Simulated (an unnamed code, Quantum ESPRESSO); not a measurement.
# Zn chain with a O atom on top of one atom: ballistic transmission, part 2 of 4

How well does the junction conduct in the ballistic limit? It is: Zn chain with a O atom on top of one atom.

Quantum ESPRESSO 7.5; plane-wave DFT, PBE, GBRV ultrasoft pseudopotentials; cross-check by the unnamed code with PAW datasets.

So far. Step 2 (Ground state): The run needed 21 iterations to bring the estimated error under 1e-07 Ry; the largest force on any atom, held or free, is 3.49 eV/Å.

## (3) Transmission with pwcond.x

Level of this step: transmission by pwcond, lead and junction from one cell; plane-wave DFT, PBE, GBRV ultrasoft pseudopotentials (Quantum ESPRESSO).

prefixt takes both regions from one run: the lead from 0 to bdl, the scattering region from bdl to bds (units of alat). ikind = 1 puts the same lead on both sides. The program's T_tot counts both spins in a run without spin; the tables below give T per spin.

Input file cond.in:

```
&inputcond
  outdir = './out'
  prefixt = 'scf'
  tran_file = 'cond.dat'
  bdl = 0.6933333333
  bds = 4.5066666667
  ikind = 1
  ewind = 4.0
  epsproj = 1e-05
  nz1 = 7
  energy0 = 2.0
  denergy = -0.1
/
1
  0.00000000 0.00000000 1.00000000
41
```

On the command line:

```bash
> OMP_NUM_THREADS=1 mpirun -n 4 pwcond.x -in cond.in > cond.out
```

The log of the run:

```text
[banner, memory and clock lines left out]
Program PWCOND v.7.5 starts

          URL

     ./out/scf.save/

     IMPORTANT: XC functional enforced from input :
     Exchange-correlation= PBE
                           (   1   4   3   4   0   0   0)
     Any further DFT definition will be discarded
     Please, verify this is what you really want

     negative rho (up, down):  6.903E-05 0.000E+00
     Reading collected, re-writing distributed wavefunctions

===== INPUT FILE containing all the regions =====

     GEOMETRY:

     lattice parameter (alat)  =      14.1729  a.u.
     the volume                =   12830.2710 (a.u.)^3
     the cross section         =     200.8724 (a.u.)^2
     l of the unit cell        =       4.5067 (alat)
     number of atoms/cell      =           14
     number of atomic types    =            2

     crystal axes: (cart. coord. in units of alat)
               a(1) = (  1.0000  0.0000  0.0000 )
               a(2) = (  0.0000  1.0000  0.0000 )
               a(3) = (  0.0000  0.0000  4.5067 )

   Cartesian axes

     site n.     atom                  positions (alat units)
          1        Zn     tau(  1)=(  0.5000  0.5000  4.5067  )
          2        Zn     tau(  2)=(  0.5000  0.5000  0.3467  )
          3        Zn     tau(  3)=(  0.5000  0.5000  0.6933  )
          4        Zn     tau(  4)=(  0.5000  0.5000  1.0400  )
          5        Zn     tau(  5)=(  0.5000  0.5000  1.3867  )
          6        Zn     tau(  6)=(  0.5000  0.5000  1.7333  )
          7        Zn     tau(  7)=(  0.5000  0.5000  2.0800  )
          8        O      tau(  8)=(  0.7199  0.5000  2.0800  )
          9        Zn     tau(  9)=(  0.5000  0.5000  2.4267  )
         10        Zn     tau( 10)=(  0.5000  0.5000  2.7733  )
         11        Zn     tau( 11)=(  0.5000  0.5000  3.1200  )
         12        Zn     tau( 12)=(  0.5000  0.5000  3.4667  )
         13        Zn     tau( 13)=(  0.5000  0.5000  3.8133  )
         14        Zn     tau( 14)=(  0.5000  0.5000  4.1600  )

     nr1s                      =           54
     nr2s                      =           54
     nr3s                      =          240
     nr1sx                     =           54
     nr2sx                     =           54
     nr3sx                     =          240
     nr1                       =           60
     nr2                       =           60
     nr3                       =          270
     nr1x                      =           60
     nr2x                      =           60
     nr3x                      =          270

 _______________________________
  Radii of nonlocal spheres:

     type       ibeta     ang. mom.          radius (alat units)
       Zn         1         0                    0.1284
       Zn         2         0                    0.1284
       Zn         3         1                    0.1284
       Zn         4         1                    0.1284
       Zn         5         2                    0.1284
       Zn         6         2                    0.1284
       O          1         0                    0.0884
       O          2         0                    0.0884
       O          3         1                    0.0884
       O          4         1                    0.0884
       O          5         2                    0.0884
----- General information -----

--- T calc. with identical leads (ikind=1) ---

     nrx                       =           54
     nry                       =           54
     nz1                       =            7

     energy0               =         2.0E+00
     denergy               =        -1.0E-01
     nenergy               =         41
     ecut2d                =         3.4E+01
     ewind                 =         4.0E+00
     epsproj               =         1.0E-05

     number of k_|| points=    1
                       cryst. coord.
        k(    1) = (   0.0000000   0.0000000), wk =   1.0000000
----- Information about left/right lead -----

     nocros                   =           18
     noins                    =           18
     norb                     =           54
     norbf                    =          229
     nrz                      =           37

      iorb      type   ibeta   ang. mom.   m       position (alat)
        1        1       1        0        1   taunew(   1)=(  0.5000  0.5000  0.0000)
        2        1       2        0        1   taunew(   2)=(  0.5000  0.5000  0.0000)
        3        1       3        1        1   taunew(   3)=(  0.5000  0.5000  0.0000)
        4        1       3        1        2   taunew(   4)=(  0.5000  0.5000  0.0000)
        5        1       3        1        3   taunew(   5)=(  0.5000  0.5000  0.0000)
        6        1       4        1        1   taunew(   6)=(  0.5000  0.5000  0.0000)
        7        1       4        1        2   taunew(   7)=(  0.5000  0.5000  0.0000)
        8        1       4        1        3   taunew(   8)=(  0.5000  0.5000  0.0000)
        9        1       5        2        1   taunew(   9)=(  0.5000  0.5000  0.0000)
       10        1       5        2        2   taunew(  10)=(  0.5000  0.5000  0.0000)
       11        1       5        2        3   taunew(  11)=(  0.5000  0.5000  0.0000)
       12        1       5        2        4   taunew(  12)=(  0.5000  0.5000  0.0000)
       13        1       5        2        5   taunew(  13)=(  0.5000  0.5000  0.0000)
       14        1       6        2        1   taunew(  14)=(  0.5000  0.5000  0.0000)
       15        1       6        2        2   taunew(  15)=(  0.5000  0.5000  0.0000)
       16        1       6        2        3   taunew(  16)=(  0.5000  0.5000  0.0000)
       17        1       6        2        4   taunew(  17)=(  0.5000  0.5000  0.0000)
       18        1       6        2        5   taunew(  18)=(  0.5000  0.5000  0.0000)
       19        1       1        0        1   taunew(  19)=(  0.5000  0.5000  0.3467)
       20        1       2        0        1   taunew(  20)=(  0.5000  0.5000  0.3467)
       21        1       3        1        1   taunew(  21)=(  0.5000  0.5000  0.3467)
       22        1       3        1        2   taunew(  22)=(  0.5000  0.5000  0.3467)
       23        1       3        1        3   taunew(  23)=(  0.5000  0.5000  0.3467)
       24        1       4        1        1   taunew(  24)=(  0.5000  0.5000  0.3467)
       25        1       4        1        2   taunew(  25)=(  0.5000  0.5000  0.3467)
       26        1       4        1        3   taunew(  26)=(  0.5000  0.5000  0.3467)
       27        1       5        2        1   taunew(  27)=(  0.5000  0.5000  0.3467)
       28        1       5        2        2   taunew(  28)=(  0.5000  0.5000  0.3467)
[...]
ngper, shell number =          545          70
 ngper, n2d =          545         189
---  E-Ef =    2.0000000  k =    0.0000000   0.0000000
---  ie =          1  ik =          1
 Nchannels of the left tip =            4
 Right moving states:
   k1(2pi/a)   k2(2pi/a)   E-Ef (eV)
   0.1478325   0.0000053   2.0000000
   0.2304141   0.0000003   2.0000000
  -0.4345049   0.0000047   2.0000000
  -0.4345049   0.0000047   2.0000000
 Left moving states:
   k1(2pi/a)   k2(2pi/a)   E-Ef (eV)
  -0.1478325   0.0000053   2.0000000
  -0.2304141   0.0000003   2.0000000
   0.4345049   0.0000047   2.0000000
   0.4345049   0.0000047   2.0000000

 to transmit
 Band j to band i transmissions and reflections:
    j         i     |T_ij|^2    |R_ij|^2

    1 -->     1     0.73939     0.00394
    1 -->     2     0.00008     0.00010
    1 -->     3     0.06227     0.06575
    1 -->     4     0.06964     0.05884
   Total T_j, R_j =    0.87138  0.12862

    2 -->     1     0.00007     0.00010
    2 -->     2     0.00000     0.99971
    2 -->     3     0.00005     0.00001
    2 -->     4     0.00006     0.00001
   Total T_j, R_j =    0.00018  0.99982

    3 -->     1     0.06185     0.05881
    3 -->     2     0.00005     0.00001
    3 -->     3     0.02904     0.73880
    3 -->     4     0.00831     0.10313
   Total T_j, R_j =    0.09925  0.90075

    4 -->     1     0.06918     0.06578
    4 -->     2     0.00006     0.00001
    4 -->     3     0.00831     0.09224
    4 -->     4     0.02568     0.73874
   Total T_j, R_j =    0.10323  0.89677

E-Ef(ev), T(x2 spins) =    2.0000000   2.1480666
---  E-Ef =    1.9000000  k =    0.0000000   0.0000000
---  ie =          2  ik =          1
 Nchannels of the left tip =            4
 Right moving states:
   k1(2pi/a)   k2(2pi/a)   E-Ef (eV)
   0.1403205   0.0000054   1.9000000
   0.1862905   0.0000003   1.9000000
  -0.4500238   0.0000047   1.9000000
  -0.4500238   0.0000047   1.9000000
 Left moving states:
   k1(2pi/a)   k2(2pi/a)   E-Ef (eV)
  -0.1403204   0.0000054   1.9000000
  -0.1862906   0.0000003   1.9000000
   0.4500238   0.0000047   1.9000000
   0.4500238   0.0000047   1.9000000

 to transmit
 Band j to band i transmissions and reflections:
    j         i     |T_ij|^2    |R_ij|^2

    1 -->     1     0.74728     0.00527
    1 -->     2     0.00009     0.00006
    1 -->     3     0.05757     0.06600
    1 -->     4     0.06653     0.05721
   Total T_j, R_j =    0.87147  0.12853

    2 -->     1     0.00005     0.00006
    2 -->     2     0.00000     0.99982
    2 -->     3     0.00002     0.00001
    2 -->     4     0.00002     0.00001
   Total T_j, R_j =    0.00010  0.99990

    3 -->     1     0.05721     0.05716
    3 -->     2     0.00002     0.00001
    3 -->     3     0.02278     0.76320
    3 -->     4     0.00573     0.09390
   Total T_j, R_j =    0.08574  0.91426

    4 -->     1     0.06611     0.06605
    4 -->     2     0.00003     0.00001
    4 -->     3     0.00573     0.07933
    4 -->     4     0.01963     0.76311
   Total T_j, R_j =    0.09149  0.90851

E-Ef(ev), T(x2 spins) =    1.9000000   2.0976065
---  E-Ef =    1.8000000  k =    0.0000000   0.0000000
---  ie =          3  ik =          1
 Nchannels of the left tip =            4
 Right moving states:
   k1(2pi/a)   k2(2pi/a)   E-Ef (eV)
   0.1276995   0.0000004   1.8000000
   0.1327738   0.0000053   1.8000000
  -0.4659186   0.0000048   1.8000000
  -0.4659186   0.0000048   1.8000000
 Left moving states:
   k1(2pi/a)   k2(2pi/a)   E-Ef (eV)
  -0.1276989   0.0000004   1.8000000
  -0.1327744   0.0000053   1.8000000
   0.4659186   0.0000048   1.8000000
   0.4659186   0.0000048   1.8000000

 to transmit
 Band j to band i transmissions and reflections:
    j         i     |T_ij|^2    |R_ij|^2

    1 -->     1     0.00001     0.99337
    1 -->     2     0.00215     0.00363
    1 -->     3     0.00023     0.00018
    1 -->     4     0.00028     0.00015
   Total T_j, R_j =    0.00267  0.99733

    2 -->     1     0.00176     0.00352
    2 -->     2     0.75106     0.00713
    2 -->     3     0.05156     0.06695
    2 -->     4     0.06360     0.05442
   Total T_j, R_j =    0.86798  0.13202

    3 -->     1     0.00015     0.00015
    3 -->     2     0.05156     0.05434
    3 -->     3     0.01775     0.78175
    3 -->     4     0.00379     0.09050
   Total T_j, R_j =    0.07326  0.92674

    4 -->     1     0.00019     0.00019
    4 -->     2     0.06360     0.06703
    4 -->     3     0.00379     0.06903
    4 -->     4     0.01455     0.78162
   Total T_j, R_j =    0.08214  0.91786

E-Ef(ev), T(x2 spins) =    1.8000000   2.0520867
[... further energies and points left out ...]
---  E-Ef =   -1.8000000  k =    0.0000000   0.0000000
---  ie =         39  ik =          1
 Nchannels of the left tip =            1
 Right moving states:
   k1(2pi/a)   k2(2pi/a)   E-Ef (eV)
  -0.1742245   0.0000056  -1.8000000
 Left moving states:
   k1(2pi/a)   k2(2pi/a)   E-Ef (eV)
   0.1742245   0.0000056  -1.8000000

 to transmit
 Band j to band i transmissions and reflections:
    j         i     |T_ij|^2    |R_ij|^2

    1 -->     1     0.91740     0.08260
   Total T_j, R_j =    0.91740  0.08260

E-Ef(ev), T(x2 spins) =   -1.8000000   1.8347921
---  E-Ef =   -1.9000000  k =    0.0000000   0.0000000
---  ie =         40  ik =          1
 Nchannels of the left tip =            1
 Right moving states:
   k1(2pi/a)   k2(2pi/a)   E-Ef (eV)
  -0.1846604   0.0000056  -1.9000000
 Left moving states:
   k1(2pi/a)   k2(2pi/a)   E-Ef (eV)
   0.1846604   0.0000056  -1.9000000

 to transmit
 Band j to band i transmissions and reflections:
    j         i     |T_ij|^2    |R_ij|^2

    1 -->     1     0.94208     0.05792
   Total T_j, R_j =    0.94208  0.05792

E-Ef(ev), T(x2 spins) =   -1.9000000   1.8841637
---  E-Ef =   -2.0000000  k =    0.0000000   0.0000000
---  ie =         41  ik =          1
 Nchannels of the left tip =            1
 Right moving states:
   k1(2pi/a)   k2(2pi/a)   E-Ef (eV)
  -0.1952360   0.0000056  -2.0000000
 Left moving states:
   k1(2pi/a)   k2(2pi/a)   E-Ef (eV)
   0.1952360   0.0000056  -2.0000000

 to transmit
 Band j to band i transmissions and reflections:
    j         i     |T_ij|^2    |R_ij|^2

    1 -->     1     0.95974     0.04026
   Total T_j, R_j =    0.95974  0.04026

E-Ef(ev), T(x2 spins) =   -2.0000000   1.9194709
   T_tot     2.00000      0.21481E+01
   T_tot     1.90000      0.20976E+01
   T_tot     1.80000      0.20521E+01
   T_tot     1.70000      0.20099E+01
   T_tot     1.60000      0.19594E+01
   T_tot     1.50000      0.19305E+01
   T_tot     1.40000      0.18882E+01
   T_tot     1.30000      0.18417E+01
   T_tot     1.20000      0.17883E+01
   T_tot     1.10000      0.17250E+01
   T_tot     1.00000      0.16482E+01
   T_tot     0.90000      0.15534E+01
   T_tot     0.80000      0.14342E+01
   T_tot     0.70000      0.12815E+01
   T_tot     0.60000      0.10788E+01
   T_tot     0.50000      0.79004E+00
   T_tot     0.40000      0.30054E+00
   T_tot     0.30000      0.10883E-02
   T_tot     0.20000      0.11873E-01
   T_tot     0.10000      0.52802E-04
   T_tot    -0.00000      0.00000E+00
   T_tot    -0.10000      0.00000E+00
   T_tot    -0.20000      0.32965E+00
   T_tot    -0.30000      0.44394E+00
   T_tot    -0.40000      0.42564E+00
   T_tot    -0.50000      0.40630E+00
   T_tot    -0.60000      0.40761E+00
   T_tot    -0.70000      0.43657E+00
   T_tot    -0.80000      0.49750E+00
   T_tot    -0.90000      0.59344E+00
   T_tot    -1.00000      0.72448E+00
   T_tot    -1.10000      0.88526E+00
   T_tot    -1.20000      0.10641E+01
   T_tot    -1.30000      0.12452E+01
   T_tot    -1.40000      0.14135E+01
   T_tot    -1.50000      0.15586E+01
   T_tot    -1.60000      0.16761E+01
   T_tot    -1.70000      0.17670E+01
   T_tot    -1.80000      0.18348E+01
   T_tot    -1.90000      0.18842E+01
   T_tot    -2.00000      0.19195E+01

Note: The following floating-point exceptions are signalling: IEEE_UNDERFLOW_FLAG
Note: The following floating-point exceptions are signalling: IEEE_UNDERFLOW_FLAG
Note: The following floating-point exceptions are signalling: IEEE_UNDERFLOW_FLAG
Note: The following floating-point exceptions are signalling: IEEE_UNDERFLOW_FLAG
```

This step gave:

```
lead channels at the Fermi level, one spin : 0
transmission at the Fermi level, one spin  : 0
conductance                                : 0 G₀
```

Per spin. Table of open channels by energy, zero at the Fermi level:

```tsv
energy (eV)	open channels
-2.00	1
-1.90	1
-1.70	1
-1.60	1
-1.40	1
-1.30	1
-1.20	1
-1.00	1
-0.90	1
-0.80	1
-0.60	1
-0.50	1
-0.30	1
-0.20	1
-0.10	0
0.00	0
0.10	2
0.20	2
0.30	2
0.50	3
0.60	3
0.80	3
0.90	3
1.00	3
1.20	3
1.30	3
1.40	3
1.60	3
1.70	3
1.90	4
2.00	4
```

Per spin. Table of transmission by energy, zero at the Fermi level:

energy (eV), transmission and a bar:
```
    -2.00       0.96 ###########################
    -1.80       0.92 ##########################
    -1.60       0.84 #######################
    -1.40       0.71 ####################
    -1.20       0.53 ###############
    -1.00       0.36 ##########
    -0.90       0.30 ########
    -0.70       0.22 ######
    -0.50       0.20 ######
    -0.30       0.22 ######
    -0.10       0.00 
     0.00       0.00 
     0.10       0.00 
     0.30       0.00 
     0.50       0.40 ###########
     0.70       0.64 ##################
     0.90       0.78 ######################
     1.00       0.82 #######################
     1.20       0.89 #########################
     1.40       0.94 ##########################
     1.60       0.98 ###########################
     1.80       1.03 #############################
     2.00       1.07 ##############################
```

Routines nest. By routine:

```tsv
routine	calls
PWCOND	1
scatter_forw	82
compbs	41
compbs_2	41
local	1
init	1
poten	1
```

At no point does T exceed the number of channels.

[end of part 2 of 4]

[Logs are printed without paths, hosts, clocks, repeated set-up lines and the standing remarks that a program may print on its own settings, such as how far it seeks lower states.]

[Hosts, paths, dates, database ids (printed as entryN), source tags and the programs' standing remarks are cut or masked in the printed files.]

[Maps of the electrostatic potential energy from the unnamed code leave out the sawtooth potential of an applied field or a dipole correction, so their vacuum need not be flat; planar profiles and work functions include it.]
